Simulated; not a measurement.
Consider RbMnF3 (cubic perovskite) (Pm-3m).

The structure is cubic, space group Pm-3m (No. 221). The conventional cell has a = 3.928 Å, b = 3.928 Å, c = 3.928 Å, α = 90.00°, β = 90.00°, γ = 90.00°. Rb has 12 F at 2.78 Å nearest. Nearest to Mn lie 6 F at 1.96 Å. Nearest to F lie 2 Mn at 1.96 Å and 4 Rb at 2.78 Å. Farther neighbours and most contacts between anions are not listed.

```
Rb Mn F
1.0
     0.00000   -3.92808    0.00000
     0.00000    0.00000    3.92808
    -3.92808    0.00000    0.00000
Rb Mn F
1 1 3
Direct
  0.00000 0.00000 0.00000
  0.50000 0.50000 0.50000
  0.50000 0.50000 0.00000
  0.50000 0.00000 0.50000
  0.00000 0.50000 0.50000
```

The structure was relaxed with LDA. The structure type comes from a generator and need not be one that this composition takes. The structure was generated from a model, not taken from a measurement. The runs that relaxed it are not among those shown. The program's search for lower electronic states was switched off, so nothing shows that the state found is the lowest. PAW set soft_2, made with PBE.

A constrained-RPA run (non-magnetic LDA; Mn d + anion p, bands v12 to c2, 4×4×4 mesh, medium accuracy) builds 14 functions on bands 12 eV wide, with 23.0 electrons in the window. The bare on-site interaction is 22.2 eV and the bare J 0.78 eV.

Estimate U, U′ and J.

On the Mn d shell, U = 9.74 eV (44 % of the bare value), U′ = 8.46 eV, J = 0.65 eV.

The parent state is non-magnetic and the interaction static (zero frequency); U depends on the window and the orbitals, so it belongs to this model alone. A window that holds the anion p bands defines a model with explicit ligands; its U belongs to that model and is not the U of DFT+U.

Cost of the run (SCF and constrained RPA, LDA, RbMnF3, 5 atoms, k-mesh 6×6×6, cutoff 420 eV, screening k-mesh 4×4×4): 2.8 min of wall time on 4 threads of Arm Neoverse V2, shared host.

[Paths, hosts, dates, memory and timing lines, banners, echoed tables and standing remarks are left out of the program output.]

[Logs are printed without paths, hosts, clocks, repeated set-up lines and the standing remarks that a program may print on its own settings, such as how far it seeks lower states.]

[Runs of the session that timed out or met a known fault of the program may be left out.]

[Hosts, paths, dates, database ids (printed as entryN), source tags and the programs' standing remarks are cut or masked in the printed files.]
